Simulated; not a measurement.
**free-standing square Co monolayer: which magnetic order is lowest**

Wanted: the moments of free-standing square Co monolayer and the energy of each order that was tried.

Main program and level: unnamed code; PBE; plane-wave spin-polarised DFT, collinear, PAW, relaxation of atoms; PAW set soft_1.

## 1. The structure

The cell holds 1 atom: 1 Co. Its edges and angles: a = 2.500 Å, b = 2.500 Å, c = 14.000 Å, α = 90.0°, β = 90.0°, γ = 90.0°. model lattice. Vacuum lies along c.

## 2. Coarse relaxation

input.yaml reads:

```yaml
crystal:
  lattice:
    - [2.5, 0.0, 0.0]
    - [0.0, 2.5, 0.0]
    - [0.0, 0.0, 14.0]
  atoms:
    - { symbol: Co, position: [0.0, 0.0, 0.5], spin: 2.0 }
magnetization:
  spin_polarized: true
kpoints:
  mp_grid: { grid: [12, 12, 1] }
hamiltonian:
  xc: pbe
  pseudopotentials: { kind: paw, paw: { folder: soft_1 } }
scf:
  occupations: { method: fermi_dirac, width: 0.1 }
  lower_state_search: "off"
relax:
  adjacent_minimum: "off"
  f_tol: 0.05
  max_steps: 40
```

Run with:

```bash
dft run input.yaml --threads 4 --pin off --max-ram 8192MiB --backend cpu --events-out ev --progress --plain --runs-dir out
```

Numbers of over 12 decimals in the logs are rounded to 6 here.

The program printed:

```text
Engine: dft, aarch64-unknown-linux-gnu
Pseudopotentials: kind: paw
Pseudopotential: Co, paw, valence charge 17, recommended cutoff 420 eV (normal), soft_1/Co.paw
Functional definition: PBE
  parameter kappa = 0.804
  parameter beta = 0.066725
  exchange = pbe_x(kappa = kappa, mu = beta*pi^2/3)
  correlation = pbe_c(beta = beta)
Crystal: 1 atoms, lattice volume = 87.500 Å³
Basis set: ecut = 420 eV, 1695 PW (Γ), exchange–correlation on 36×36×192 points (8 copies of the dense FFT grid, shifted against one another)
Bands: 14, of which v1, the nominal top of the filled ones, is band 9 counted from 1 (8 counted from 0)
Symmetry: 16 space group operations
Space group: P4/mmm (ITA 123), of the structure as read, at distance tolerance 4.4e-5 Å
Magnetic group: BNS 123.339 (UNI 999), of the structure as read, at distance tolerance 4.4e-5 Å
k-points: 28 of 144
Non-local potential: Co, projectors of the file, l = 0: 3, l = 1: 2, l = 2: 3, l = 3: 1
PAW form: soft (Blöchl's): semilocal exchange-correlation on the pseudo side does not see the compensation charge
PAW one-centre angular grid: Co, 590 points (default); XC on 64 Gauss nodes
Initial density: superposition of atomic densities (neutral atoms: chi_scale 0, normalization atom)
Starting moments: Σ|m| = 2 μB on 1 of 1 site
Initial wavefunctions: pseudopotential atomic-orbital guess
Functional: x = pbe(κ = 0.804, μ = 0.219515), c = pbe(β = 0.066725)
SCF iter   1: F=—  HF=-5124.532810 eV  |F-HF|=—  |Δ(HF+E_count)|=         —  Δρ=3.67e-2 (↑3.67e-2 ↓3.11e-2)  dr2=3.11e0  dr2_m=3.84e-2  M=1.888 μB ∫|m|=1.896 μB  β_m=1.00  ethr=3.10e-3  ⟨swp⟩=5.8  Hψ=4416  notcnv=0
preconditioner: auto → LDOS  [metal: Δε(μ)=0.021 eV  Ē_g=8.749 eV  σ=0.100 eV  W_gap=0.05  n_scr=8 (ndim 8)  ℏωp=11.9 eV  f_vac=0.693  D(μ)=2.79/eV (n_scr^D=10)]
spin=Collinear: LDOS preconditioning applied to the charge; magnetization (m = ρ↑ − ρ↓) channel mixes plain (no charge-response kernel on spin).
SCF iter   2: F=—  HF=-5124.282440 eV  |F-HF|=—  |Δ(HF+E_count)|=   2.50e-1  Δρ=2.41e-2 (↑2.41e-2 ↓8.46e-3)  dr2=9.73e-1  dr2_m=6.38e-2  M=1.953 μB ∫|m|=2.011 μB  β_m=1.00  ethr=3.10e-3  ⟨swp⟩=2.5  Hψ=1743  notcnv=0  defer=15
SCF iter   3: F=—  HF=-5124.120442 eV  |F-HF|=—  |Δ(HF+E_count)|=   1.62e-1  Δρ=1.00e-2 (↑1.00e-2 ↓4.80e-3)  dr2=2.12e-1  dr2_m=1.54e-2  M=1.974 μB ∫|m|=2.073 μB  β_m=1.00  ethr=3.10e-3  ⟨swp⟩=2.4  Hψ=1105  notcnv=0  defer=15
SCF iter   4: F=—  HF=-5124.089319 eV  |F-HF|=—  |Δ(HF+E_count)|=   3.11e-2  Δρ=5.26e-3 (↑3.34e-3 ↓5.26e-3)  dr2=1.50e-2  dr2_m=8.06e-3  M=1.997 μB ∫|m|=2.133 μB  β_m=1.00  ethr=1.25e-3  ⟨swp⟩=2.9  Hψ=1322  notcnv=0  defer=15
SCF iter   5: F=—  HF=-5124.123958 eV  |F-HF|=—  |Δ(HF+E_count)|=   3.46e-2  Δρ=1.30e-3 (↑1.30e-3 ↓1.12e-3)  dr2=9.68e-4  dr2_m=7.38e-4  M=2.002 μB ∫|m|=2.151 μB  β_m=1.00  ethr=8.85e-5  ⟨swp⟩=2.1  Hψ=1445  notcnv=0  defer=15
SCF iter   6: F=—  HF=-5124.141431 eV  |F-HF|=—  |Δ(HF+E_count)|=   1.75e-2  Δρ=1.58e-3 (↑4.79e-4 ↓1.58e-3)  dr2=1.26e-3  dr2_m=5.66e-4  M=2.014 μB ∫|m|=2.170 μB  β_m=0.30  ethr=5.69e-6  ⟨swp⟩=2.1  Hψ=1528  notcnv=0  defer=14
Mixer restart at iter 6: flushing history
spin-set hold released at iteration 6 (site moments contracting): the magnetisation degrees of freedom join the quasi-Newton model from the next iteration; the mixer history was flushed
SCF iter   7: F=—  HF=-5124.150876 eV  |F-HF|=—  |Δ(HF+E_count)|=   9.45e-3  Δρ=1.59e-3 (↑4.22e-4 ↓1.59e-3)  dr2=1.18e-3  dr2_m=6.56e-4  M=2.017 μB ∫|m|=2.176 μB  β_m=0.65  ethr=5.69e-6  ⟨swp⟩=2.0  Hψ=1187  notcnv=0  defer=13
SCF iter   8: F=—  HF=-5124.160898 eV  |F-HF|=—  |Δ(HF+E_count)|=   1.00e-2  Δρ=4.51e-4 (↑4.51e-4 ↓4.22e-4)  dr2=1.19e-4  dr2_m=9.04e-5  M=2.021 μB ∫|m|=2.193 μB  β_m=0.76  ethr=5.69e-6  ⟨swp⟩=2.0  Hψ=1527  notcnv=0  defer=13
SCF iter   9: F=—  HF=-5124.161284 eV  |F-HF|=—  |Δ(HF+E_count)|=   3.86e-4  Δρ=7.97e-4 (↑2.55e-4 ↓7.97e-4)  dr2=6.21e-4  dr2_m=6.49e-5  M=2.025 μB ∫|m|=2.198 μB  β_m=0.69  ethr=7.01e-7  ⟨swp⟩=2.1  Hψ=1584  notcnv=0  defer=11  recentre
SCF iter  10: F=—  HF=-5124.161237 eV  |F-HF|=—  |Δ(HF+E_count)|=   4.70e-5  Δρ=1.85e-4 (↑5.52e-5 ↓1.85e-4)  dr2=8.88e-6  dr2_m=8.57e-6  M=2.021 μB ∫|m|=2.196 μB  β_m=0.85  ethr=7.01e-7  ⟨swp⟩=2.7  Hψ=1356  notcnv=0  defer=11
SCF iter  11: F=—  HF=-5124.161281 eV  |F-HF|=—  |Δ(HF+E_count)|=   4.37e-5  Δρ=1.06e-4 (↑9.98e-6 ↓1.06e-4)  dr2=2.94e-6  dr2_m=2.51e-6  M=2.021 μB ∫|m|=2.196 μB  β_m=0.92  ethr=5.23e-8  ⟨swp⟩=2.5  Hψ=1279  notcnv=0  defer=11
SCF iter  12: F=—  HF=-5124.161294 eV  |F-HF|=—  |Δ(HF+E_count)|=   1.25e-5  Δρ=5.25e-5 (↑2.27e-5 ↓5.25e-5)  dr2=3.55e-6  dr2_m=2.36e-7  M=2.021 μB ∫|m|=2.196 μB  β_m=0.95  ethr=1.73e-8  ⟨swp⟩=2.0  Hψ=1316  notcnv=0  defer=11
SCF iter  13: F=-5124.161295 eV  HF=-5124.161295 eV  |F-HF|=4.17e-8  |Δ(HF+E_count)|=   1.54e-6  Δρ=1.05e-5 (↑3.54e-6 ↓1.05e-5)  dr2=5.52e-8  dr2_m=2.37e-8  M=2.021 μB ∫|m|=2.196 μB  ethr=5.88e-10  ⟨swp⟩=3.4  Hψ=2973  notcnv=0
SCF 1 converged in 13 iterations: F = -5124.161295 eV  dr2 = 5.52e-8
[...]
relax step   1: F+E_penalty+E_count = -5124.16129514 eV  Δ(F+E_penalty+E_count) = +0.000e0 eV  max|allowed force component| = 0.000e0 eV/Å  Δτ_max = 0.0000 Å  (13 SCF iters, accepted)
SCF converged after 13 iterations
Magnetization: 2.0212 μB (9.5106 up, 7.4894 down)
Absolute magnetization: 2.1963 μB (∫|ρ↑−ρ↓|, with the PAW one-centre terms)
Spin contamination: 0.0603 ħ² per cell (⟨S²⟩ above its minimum at these occupations)
Per-site moments (μB) at R_I (Å): [(2.071086, 1.03125)]
Free energy (F): -5124.161295 eV
Harris-Foulkes:  -5124.161295 eV  (|F-HF|=4.17e-8)
Internal energy: -5124.093448 eV  (E = F + TS)
E sigma→0 (E₀):  -5124.127372 eV
Entropy (-TS):   -0.067847 eV (-67.847 meV/atom)
Fermi energy:    -1.620542 eV
--- Per-component energies (eV) ---
  E_band       = -583.582690
  E_kinetic    = 286.781587
  E_local      = -11006.567315  (includes V_loc(G=0)·N_el)
  E_nonlocal   = 438.860794
  E_hartree    = 5185.291044
  E_xc         = -87.989920
  E_vxc        = -112.864276  (∫ρ·V_xc dr)
  E_paw        = -1575.140285  (= ΣΔE_a)
  E_vpaw       = -560.364605  (= ΣTr[D̂ρ^β])
  E_aug_tail   = -0.000019  (compensation charges beyond the density's cutoff)
  E_ewald      = 1634.670664
  E_smearing   = -0.067847  (= −TS)
  E_closure    = -0.000000  (closes the sum)
  Σ components = -5124.161295   (vs F -5124.161295, Δ=0.00e0)
--- Forces (eV/Å), atoms counted from 1 ---
  atom   1  Co     0.00000000    -0.00000000     0.00000000
  max |Σ_I F_I| component: 6.31e-30 eV/Å
--- Relaxed structure (1 steps of the walk, 1 accepted, 0 SCFs on fresh bases) ---
  F+E_penalty+E_count = -5124.16129514 eV   max|allowed force component| = 0.000e0 eV/Å
  atoms:
    - { symbol: Co, position: [0.0, 0.0, 0.5] }
```

Run time: 1.7 s. Hardware: 4 threads of Arm Neoverse V1, shared host; peak memory 0.34 GiB; 5.2 s of CPU time.

The forces vanish from the start, and no atom moves.

## 3. Relaxing the structure

The geometry of step 2 again, with the k-mesh and the force threshold changed.

input.yaml, as its differences from that of step 2:

```diff
@@ -10,3 +10,3 @@
 kpoints:
-  mp_grid: { grid: [12, 12, 1] }
+  mp_grid: { grid: [18, 18, 1] }
 hamiltonian:
@@ -19,3 +19,3 @@
   adjacent_minimum: "off"
-  f_tol: 0.05
-  max_steps: 40
+  f_tol: 0.01
+  max_steps: 60
```

The program printed:

```text
[...]
Crystal: 1 atoms, lattice volume = 87.500 Å³
Basis set: ecut = 420 eV, 1695 PW (Γ), exchange–correlation on 36×36×192 points (8 copies of the dense FFT grid, shifted against one another)
Bands: 14, of which v1, the nominal top of the filled ones, is band 9 counted from 1 (8 counted from 0)
Symmetry: 16 space group operations
[...]
k-points: 55 of 324
[...]
Starting moments: Σ|m| = 2 μB on 1 of 1 site
[...]
SCF iter   1: F=—  HF=-5124.530833 eV  |F-HF|=—  |Δ(HF+E_count)|=         —  Δρ=3.65e-2 (↑3.65e-2 ↓3.19e-2)  dr2=3.18e0  dr2_m=3.64e-2  M=1.871 μB ∫|m|=1.880 μB  β_m=1.00  ethr=3.10e-3  ⟨swp⟩=5.8  Hψ=8697  notcnv=0
[...]
SCF iter  14: F=-5124.163601 eV  HF=-5124.163601 eV  |F-HF|=7.36e-10  |Δ(HF+E_count)|=   3.53e-7  Δρ=1.28e-6 (↑1.12e-6 ↓1.28e-6)  dr2=3.07e-9  dr2_m=6.81e-11  M=2.068 μB ∫|m|=2.218 μB  ethr=5.88e-10  ⟨swp⟩=4.5  Hψ=4650  notcnv=0
SCF 1 converged in 14 iterations: F = -5124.163601 eV  dr2 = 3.07e-9
[...]
relax step   1: F+E_penalty+E_count = -5124.16360081 eV  Δ(F+E_penalty+E_count) = +0.000e0 eV  max|allowed force component| = 0.000e0 eV/Å  Δτ_max = 0.0000 Å  (14 SCF iters, accepted)
SCF converged after 14 iterations
Magnetization: 2.0676 μB (9.5338 up, 7.4662 down)
Absolute magnetization: 2.2185 μB (∫|ρ↑−ρ↓|, with the PAW one-centre terms)
[...]
Per-site moments (μB) at R_I (Å): [(2.100784, 1.03125)]
Free energy (F): -5124.163601 eV
[...]
Internal energy: -5124.097306 eV  (E = F + TS)
E sigma→0 (E₀):  -5124.130453 eV
Entropy (-TS):   -0.066295 eV (-66.295 meV/atom)
Fermi energy:    -1.647204 eV
[...]
--- Relaxed structure (1 steps of the walk, 1 accepted, 0 SCFs on fresh bases) ---
  F+E_penalty+E_count = -5124.16360081 eV   max|allowed force component| = 0.000e0 eV/Å
  atoms:
    - { symbol: Co, position: [0.0, 0.0, 0.5] }
```

Run time: 2.9 s. Hardware: 4 threads; peak memory 0.4 GiB; 9.5 s of CPU time.

The forces vanish from the start, and no atom moves.

## 4. Start 1: ferro +

A self-consistent run from these starting moments shows which magnetic state they lead to.

All moments start parallel, the simplest order.

input.yaml, as its differences from that of step 3:

```diff
@@ -17,5 +17,6 @@
   lower_state_search: "off"
-relax:
-  adjacent_minimum: "off"
-  f_tol: 0.01
-  max_steps: 60
+checkpoint:
+  write: ground.run
+  compress: false
+  write_wavefunctions: false
+  write_every: 100000
```

The program printed:

```text
[...]
Crystal: 1 atoms, lattice volume = 87.500 Å³
Basis set: ecut = 420 eV, 1695 PW (Γ)
Bands: 14, of which v1, the nominal top of the filled ones, is band 9 counted from 1 (8 counted from 0)
Symmetry: 16 space group operations
[...]
k-points: 55 of 324
[...]
Starting moments: Σ|m| = 2 μB on 1 of 1 site
[...]
SCF iter   1: F=—  HF=-5124.530838 eV  |F-HF|=—  |Δ(HF+E_count)|=         —  Δρ=3.65e-2 (↑3.65e-2 ↓3.19e-2)  dr2=3.18e0  dr2_m=3.64e-2  M=1.871 μB ∫|m|=1.880 μB  β_m=1.00  ethr=3.10e-3  ⟨swp⟩=5.8  Hψ=8695  notcnv=0
[...]
SCF iter  15: F=-5124.163588 eV  HF=-5124.163588 eV  |F-HF|=1.18e-11  |Δ(HF+E_count)|=   2.36e-9  Δρ=1.19e-7 (↑7.23e-8 ↓1.19e-7)  dr2=1.60e-11  dr2_m=3.39e-12  M=2.068 μB ∫|m|=2.218 μB  ethr=2.06e-11  ⟨swp⟩=1.0  Hψ=4484  notcnv=0
SCF 1 converged in 15 iterations: F = -5124.163588 eV  dr2 = 1.60e-11
[...]
SCF converged after 15 iterations
an eigenvalue changed by more than its tolerance at an iteration that met the thresholds in force, so the SCF went on 1 time: the last check found none over its tolerance
Magnetization: 2.0676 μB (9.5338 up, 7.4662 down)
Absolute magnetization: 2.2185 μB (∫|ρ↑−ρ↓|, with the PAW one-centre terms)
[...]
Per-site moments (μB) at R_I (Å): [(2.100792, 1.03125)]
Free energy (F): -5124.163588 eV
[...]
Internal energy: -5124.097294 eV  (E = F + TS)
E sigma→0 (E₀):  -5124.130441 eV
Entropy (-TS):   -0.066295 eV (-66.295 meV/atom)
Fermi energy:    -1.647094 eV
[...]
```

Wall time 3.2 s (4 threads); peak memory 0.38 GiB; 11 s of CPU time.

Site moment by atom:

```tsv
atom	site moment (μB)
Co1	2.10
```

The run ends ferromagnetic, with moments up to 2.10 μB.

## 5. Order 2, typed as antiferro q=(1/2,1/2,0) +−

Wavevectors q are in fractions of the reciprocal vectors of the first cell as typed.

Now an order with opposed moments, at the same cutoff and smearing.

The cell is doubled to 2 atoms to hold this order.

input.yaml, the sections that differ from step 4:

```yaml
crystal:
  lattice:
    - [5.0, 0.0, 0.0]
    - [2.5, 2.5, 0.0]
    - [0.0, 0.0, 14.0]
  atoms:
    - { symbol: Co, position: [0.0, 0.0, 0.5], spin: 2.0 }
    - { symbol: Co, position: [0.5, 0.0, 0.5], spin: -2.0 }
kpoints:
  mp_grid: { grid: [9, 18, 1] }
# magnetization, hamiltonian, scf, checkpoint: as in step 4
```

The program printed:

```text
[...]
Crystal: 2 atoms, lattice volume = 175.000 Å³
Basis set: ecut = 420 eV, 3403 PW (Γ)
Bands: 23, of which v1, the nominal top of the filled ones, is band 17 counted from 1 (16 counted from 0)
Symmetry: 16 space group operations
[...]
k-points: 30 of 162
[...]
Starting moments: Σ|m| = 4 μB on 2 of 2 sites
Starting magnetic order: antiferromagnet; a translation exchanges its spin sublattices: spin-degenerate at every k-point
[...]
SCF iter   1: F=—  HF=-10248.313443 eV  |F-HF|=—  |Δ(HF+E_count)|=         —  Δρ=3.99e-2 (↑3.99e-2 ↓3.99e-2)  dr2=7.42e0  dr2_m=4.14e-1  M=0.000 μB ∫|m|=3.314 μB  β_m=0.30  ethr=3.10e-3  ⟨swp⟩=6.9  Hψ=3408  notcnv=0
[...]
SCF iter  17: F=-10247.637877 eV  HF=-10247.637877 eV  |F-HF|=3.60e-10  |Δ(HF+E_count)|=   2.96e-8  Δρ=1.20e-6 (↑1.20e-6 ↓1.20e-6)  dr2=2.93e-9  dr2_m=9.94e-10  M=0.000 μB ∫|m|=3.802 μB  ethr=2.94e-10  ⟨swp⟩=1.8  Hψ=1882  notcnv=0
SCF 1 converged in 17 iterations: F = -10247.637877 eV  dr2 = 2.93e-9
[...]
SCF converged after 17 iterations
Magnetization: 0.0000 μB (17.0000 up, 17.0000 down)
Absolute magnetization: 3.8023 μB (∫|ρ↑−ρ↓|, with the PAW one-centre terms)
[...]
Per-site moments (μB) at R_I (Å): [(1.747299, 1.03125), (-1.747299, 1.03125)]
Free energy (F): -10247.637877 eV
[...]
Internal energy: -10247.436852 eV  (E = F + TS)
E sigma→0 (E₀):  -10247.537364 eV
Entropy (-TS):   -0.201024 eV (-100.512 meV/atom)
Fermi energy:    -1.485795 eV
[...]
```

Run time: 2.4 s. Hardware: 4 threads; peak memory 0.52 GiB.

Site moment by atom:

```tsv
atom	site moment (μB)
Co1	1.75
Co2	-1.75
```

The run ends antiferromagnetic, with moments up to 1.75 μB, 345 meV an atom above the first run in free energy.

## 6. Order 3, typed as antiferro q=(0,1/2,0) +−

A self-consistent run from these starting moments shows which magnetic state they lead to.

This order needs a doubled cell of 2 atoms.

This run holds the same structure in another cell (a 5.000 → 2.500 Å, b 3.536 → 5.000 Å, γ 45.0 → 90.0°).

input.yaml, the sections that differ from step 5:

```yaml
crystal:
  lattice:
    - [2.5, 0.0, 0.0]
    - [0.0, 5.0, 0.0]
    - [0.0, 0.0, 14.0]
  atoms:
    - { symbol: Co, position: [0.0, 0.0, 0.5], spin: 2.0 }
    - { symbol: Co, position: [0.0, 0.5, 0.5], spin: -2.0 }
kpoints:
  mp_grid: { grid: [18, 9, 1] }
# magnetization, hamiltonian, scf, checkpoint: as in step 5
```

The program printed:

```text
[...]
Crystal: 2 atoms, lattice volume = 175.000 Å³
Basis set: ecut = 420 eV, 3431 PW (Γ)
Bands: 23, of which v1, the nominal top of the filled ones, is band 17 counted from 1 (16 counted from 0)
Symmetry: 8 space group operations
[...]
k-points: 50 of 162
[...]
Starting moments: Σ|m| = 4 μB on 2 of 2 sites
[...]
SCF converged after 17 iterations
Magnetization: 0.0000 μB (17.0000 up, 17.0000 down)
Absolute magnetization: 4.0189 μB (∫|ρ↑−ρ↓|, with the PAW one-centre terms)
[...]
Per-site moments (μB) at R_I (Å): [(1.890406, 1.03125), (-1.890406, 1.03125)]
Free energy (F): -10247.903999 eV
[...]
Internal energy: -10247.746310 eV  (E = F + TS)
E sigma→0 (E₀):  -10247.825155 eV
Entropy (-TS):   -0.157689 eV (-78.844 meV/atom)
Fermi energy:    -1.384732 eV
[...]
```

It took 5 s on 4 threads; peak memory 0.57 GiB.

Site moment by atom:

```tsv
atom	site moment (μB)
Co1	1.89
Co2	-1.89
```

The run ends antiferromagnetic, with moments up to 1.89 μB, 212 meV an atom above the first run in free energy.

## 7. The states side by side

Lowest of the starts tried; no proof of the ground state. Ranking, by row:

```tsv
typed order	final state	order kept	energy over the lowest (meV an atom)	energy (meV a magnetic atom)	largest moment (μB)	net moment (μB a cell)	atoms
ferro +	ferromagnetic	yes	0	0	2.101	2.068	1
antiferro q=(0,1/2,0) +-	antiferromagnetic	yes	211.6	211.6	1.89	0	2
antiferro q=(1/2,1/2,0) +-	antiferromagnetic	yes	344.6	344.6	1.747	0	2
```

## 8. Against a Heisenberg model

Couplings from a run on the lowest state (constrained moments), for some of the shells:

```tsv
pair	distance (Å)	mean J (meV)	range within the shell (meV)
Co–Co	2.50	48.9	0
Co–Co	3.54	2.43	0
```

With E = −Σ J e·e over ordered pairs, summed pair by pair out to 5.00 Å, the orders cost (meV a magnetic atom):

```tsv
typed order	self-consistent	from the couplings
ferro +	0.0	0.0
antiferro q=(0,1/2,0) +-	211.6	214.9
antiferro q=(1/2,1/2,0) +-	344.7	391.0
```

## 9. What came out

```
lowest state found                : ferromagnetic (typed ferro +)
largest site moment in that state : 2.10 μB
net moment a cell in that state   : 2.07 μB
next state                        : antiferromagnetic, 212 meV a magnetic atom higher
```

Of the runs that finished, the ferromagnetic state from the start «ferro +» lies lowest, with moments up to 2.10 μB, 212 meV a magnetic atom below the next, an antiferromagnetic state. The couplings rank the orders as the self-consistent runs do; the largest miss is 46.3 meV, on an order at 345 meV.

To bear in mind: Only free energies at a smearing of 0.1 eV are compared; with states at the Fermi level the differences shift at zero width. Only the starts of this study were tried; further patterns, canted and longer-period orders are not in the ranking. The program's own search for lower states was off in the run that this rests on.

[Logs and program files are shortened in this print: banners, set-up blocks, solver, clock and traceback lines can be left out without a mark of their own.]

[Logs are printed without paths, hosts, clocks, repeated set-up lines and the standing remarks that a program may print on its own settings, such as how far it seeks lower states.]

[Hosts, paths, dates, database ids (printed as entryN), source tags and the programs' standing remarks are cut or masked in the printed files.]

[Where a cell is said to come from a database of computed structures, the database is the Materials Project.]
